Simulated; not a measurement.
# What other settings do to the phonons of Sc3B (built on the sites of a database entry of La3In)

Aim: a phonon run on Sc3B (built on the sites of a database entry of La3In) at the usual settings, then tests of other inputs against it.

Main program and level: unnamed code; DFT PBEsol, scalar-relativistic, plane waves, PAW.

This is a report of a sequence of runs, with most program output left out.

The structure was built from a prototype and need not be the compound's stable phase.

## (1) The starting structure

Symmetry: Pm-3m, No. 221, cubic system. The conventional cell has a = 4.058 Å, b = 4.058 Å, c = 4.058 Å, α = 90.00°, β = 90.00°, γ = 90.00°. Nearest to Sc lie 4 B at 2.87 Å and 8 Sc at 2.87 Å. Nearest to B lie 12 Sc at 2.87 Å. Farther neighbours are not listed.

Coordinates:

```cif
data_structure
_symmetry_space_group_name_H-M 'Pm-3m'
_symmetry_Int_Tables_number 221
_cell_length_a 4.0585
_cell_length_b 4.0585
_cell_length_c 4.0585
_cell_angle_alpha 90.000
_cell_angle_beta 90.000
_cell_angle_gamma 90.000
_cell_volume 66.85
loop_
_atom_site_label
_atom_site_type_symbol
_atom_site_symmetry_multiplicity
_atom_site_Wyckoff_symbol
_atom_site_fract_x
_atom_site_fract_y
_atom_site_fract_z
_atom_site_occupancy
Sc1 Sc 3 c 0.00000 0.50000 0.50000 1
B1 B 1 a 0.00000 0.00000 0.00000 1
```

## (2) Modes at Γ

The cell comes from relaxations at this level that are not shown. The zone centre comes first: it holds the modes that light can see, as far as symmetry allows. No field response is asked, since the mesh shows no gap.

Input file input.yaml:

```yaml
crystal:
  lattice:
    - [4.0584555828, 0.0, 0.0]
    - [0.0, 4.0584555828, 0.0]
    - [0.0, 0.0, 4.0584555828]
  atoms:
    - { symbol: Sc, position: [0.0, 0.5, 0.5] }
    - { symbol: Sc, position: [0.5, 0.0, 0.5] }
    - { symbol: Sc, position: [0.5, 0.5, 0.0] }
    - { symbol: B, position: [0.0, 0.0, 0.0] }
kpoints:
  mp_grid: { grid: [10, 10, 10] }
hamiltonian:
  xc: pbesol
scf:
  occupations: { method: methfessel_paxton, width: 0.15 }
output:
  eigenvalues: true
phonons:
  method: dfpt
```

Launch:

```
dft run input.yaml --threads 8 --pin off --max-ram 14336MiB --backend cpu --events-out ev --progress --plain --runs-dir out
```

Run time: 19 s. Hardware: 8 threads of Arm Neoverse V2, shared host; peak memory 1.5 GiB; 2.1 min of CPU time.

This step gave:

| Property | Result |
| --- | --- |
| volume per atom | 16.71 Å³ |
| gap on the k-mesh | 0 eV |
| sum-rule residual before enforcement | 5.34e-5 eV/Å² |
| point group | m-3m |
| highest optical mode at the zone centre (no LO-TO term) | 333.9 cm⁻¹ |
| lowest optical zone-centre mode | 137.2 cm⁻¹ |

Patterns of degenerate modes are one choice out of their space. Modes at Γ, with each element's share of the kinetic energy:

| mode | frequency (cm⁻¹) | symmetry | Sc % | B % |
| --- | --- | --- | --- | --- |
| 1 | 0.0 | acoustic | 93 | 7 |
| 2 | 0.0 | acoustic | 93 | 7 |
| 3 | 0.0 | acoustic | 93 | 7 |
| 4 | 137.2 | T2u | 100 | 0 |
| 5 | 137.2 | T2u | 100 | 0 |
| 6 | 137.2 | T2u | 100 | 0 |
| 7 | 151.4 | T1u | 19 | 81 |
| 8 | 151.4 | T1u | 19 | 81 |
| 9 | 151.4 | T1u | 19 | 81 |
| 10 | 333.9 | T1u | 89 | 11 |
| 11 | 333.9 | T1u | 89 | 11 |
| 12 | 333.9 | T1u | 89 | 11 |

Displacements in mode 6 (137.2 cm⁻¹), the largest set to 1:
```
Sc1  0.00  0.20 -0.04
Sc2  1.00  0.00  0.04
Sc3 -1.00 -0.20  0.00
B4   0.00  0.00  0.00
```

Displacements in mode 11 (333.9 cm⁻¹), the largest set to 1:
```
Sc1  1.00  0.00  0.00
Sc2 -0.40  0.00  0.00
Sc3 -0.40  0.00  0.00
B4  -0.83  0.00  0.00
```

Before it was imposed, the acoustic sum rule was missed by 5.3e-5 eV/Å². Small misses are needed for a sound result but don't prove that mesh and cutoff are converged. The lowest optical mode is real, 137 cm⁻¹.

## (3) Response at finite wavevector

Stability and thermal properties need the whole zone. Linear response on a 2×2×2 q mesh gives force constants as far as a supercell of that size would.

Changes to input.yaml since step 2:

```diff
@@ -20 +20,8 @@
   method: dfpt
+  qmesh: [2, 2, 2]
+  temperatures: { t_max: 1000, t_step: 50 }
+  qpath:
+    path:
+      - [[0.0, 0.0, 0.0], [0.0, 0.5, 0.0], [0.5, 0.5, 0.0], [0.0, 0.0, 0.0], [0.5, 0.5, 0.5], [0.0, 0.5, 0.0]]
+      - [[0.5, 0.5, 0.5], [0.5, 0.5, 0.0]]
+    npoints: 10
```

Run time: 79 s. Hardware: 8 threads; peak memory 1.3 GiB.

This step gave:

```yaml
sum_rule_residual_before_enforcement: 4.62e-5 eV/Å²
lowest_frequency_on_the_path: -90.74 cm⁻¹
highest_frequency_on_the_path_or_at_a_solved_wavevector: 368.9 cm⁻¹
lowest_mode_on_the_q_mesh_acoustic_modes_at_gamma_apart: -90.74 cm⁻¹
```

Frequencies (cm⁻¹) solved at each irreducible wavevector; negative means imaginary. Frequencies by wavevector, by row:

| q in reciprocal lattice units | star | mode 1 | mode 2 | mode 3 | mode 4 | mode 10 | mode 11 | mode 12 |
| --- | --- | --- | --- | --- | --- | --- | --- | --- |
| 0 0 0 | 1 | 0 | 0 | 0 | 137.2 | 333.9 | 333.9 | 333.9 |
| 0 0 -0.5 | 3 | -90.7 | 82.9 | 82.9 | 131.7 | 235.4 | 235.4 | 278.5 |
| 0 -0.5 -0.5 | 3 | -80.6 | 114.5 | 114.5 | 132.9 | 271.2 | 271.2 | 295.5 |
| -0.5 -0.5 -0.5 | 1 | -78.9 | -78.9 | -78.9 | 133.7 | 311.8 | 311.8 | 368.9 |

Symmetry leaves 4 wavevectors to solve. The lowest mode among them, the acoustic zeros apart, lies at q = (0, 0, -0.5) and is imaginary, 90.7i cm⁻¹, so the energy falls along it.

## (4) Test: a smaller cell

The change under test: a smaller cell. A smaller cell should stiffen most modes. Against the base run the input also has a cap on SCF iterations.

Changes to input.yaml since step 3:

```diff
@@ -2,5 +2,5 @@
   lattice:
-    - [4.0584555828, 0.0, 0.0]
-    - [0.0, 4.0584555828, 0.0]
-    - [0.0, 0.0, 4.0584555828]
+    - [3.8555328036, 0.0, 0.0]
+    - [0.0, 3.8555328036, 0.0]
+    - [0.0, 0.0, 3.8555328036]
   atoms:
@@ -16,2 +16,3 @@
   occupations: { method: methfessel_paxton, width: 0.15 }
+  max_iter: 90
 output:
```

Wall time 64 s (8 threads); peak memory 1.2 GiB; 8 min of CPU time.

The run finished. A setting was moved off its sound value on purpose, so it serves as a test and not as the result.

The fault put into the input: a cell 5 % too short on each side.

## (5) Test: response accuracy low

The change under test: response accuracy low. The key sets when the response loops end.

Changes to input.yaml since step 4:

```diff
@@ -2,5 +2,5 @@
   lattice:
-    - [3.8555328036, 0.0, 0.0]
-    - [0.0, 3.8555328036, 0.0]
-    - [0.0, 0.0, 3.8555328036]
+    - [4.0584555828, 0.0, 0.0]
+    - [0.0, 4.0584555828, 0.0]
+    - [0.0, 0.0, 4.0584555828]
   atoms:
@@ -16,3 +16,2 @@
   occupations: { method: methfessel_paxton, width: 0.15 }
-  max_iter: 90
 output:
@@ -28 +27,2 @@
     npoints: 10
+  response_accuracy: low
```

Elapsed: 71 s, on 8 threads; peak memory 1.3 GiB; 8.8 min of CPU time.

Numbers from this step:

```yaml
sum_rule_residual_before_enforcement: 7.50e-5 eV/Å²
lowest_frequency_on_the_path: -90.75 cm⁻¹
lowest_mode_on_the_q_mesh_acoustic_modes_at_gamma_apart: -90.75 cm⁻¹
```

Frequencies (cm⁻¹) solved at each irreducible wavevector; negative means imaginary. Frequencies by wavevector, by row:

| q in reciprocal lattice units | star | mode 1 | mode 2 | mode 3 | mode 4 | mode 10 | mode 11 | mode 12 |
| --- | --- | --- | --- | --- | --- | --- | --- | --- |
| 0 0 0 | 1 | 0 | 0 | 0 | 137.2 | 333.9 | 333.9 | 333.9 |
| 0 0 -0.5 | 3 | -90.8 | 82.9 | 82.9 | 131.7 | 235.4 | 235.4 | 278.5 |
| 0 -0.5 -0.5 | 3 | -80.6 | 114.5 | 114.5 | 132.9 | 271.2 | 271.2 | 295.5 |
| -0.5 -0.5 -0.5 | 1 | -78.9 | -78.9 | -78.9 | 133.7 | 311.8 | 311.8 | 368.9 |

Patterns of degenerate modes are one choice out of their space. Modes at Γ, with each element's share of the kinetic energy:

(Unchanged from step 2.)

With response accuracy low the modes on the same q mesh, paired by rank, move by less than 0.1 cm⁻¹.

## (6) Summary of results

```json
{
 "highest optical mode at the zone centre (no LO-TO term), base": "334 cm⁻¹",
 "lowest optical zone-centre mode, base": "137 cm⁻¹",
 "highest optical mode at the zone centre (no LO-TO term), response accuracy low": "334 cm⁻¹",
 "lowest optical zone-centre mode, response accuracy low": "137 cm⁻¹"
}
```

**Reading.** Of the tests that ran, the largest move (136.7 cm⁻¹) comes with a smaller cell. With a smaller cell the modes on the same q mesh, paired by rank, move by up to 136.7 cm⁻¹, and the result is not to be trusted. With response accuracy low the modes on the same q mesh, paired by rank, move by less than 0.1 cm⁻¹. The base run itself has imaginary modes: it ran to its end, but the structure is not a minimum. The q mesh stands for a supercell only 8.1 Å across, so branches between the solved wavevectors are rough. With no gap, or one that is small against the smearing, the frequencies hang on the k mesh and the smearing, most of all near Kohn anomalies. The starting cell was built on a prototype and not taken from a measurement, so the phase need not exist. These are harmonic frequencies at zero temperature: anharmonic shifts, linewidths and thermal expansion are left out.

[Logs are printed without paths, hosts, clocks, repeated set-up lines and the standing remarks that a program may print on its own settings, such as how far it seeks lower states.]

[Hosts, paths, dates, database ids (printed as entryN), source tags and the programs' standing remarks are cut or masked in the printed files.]
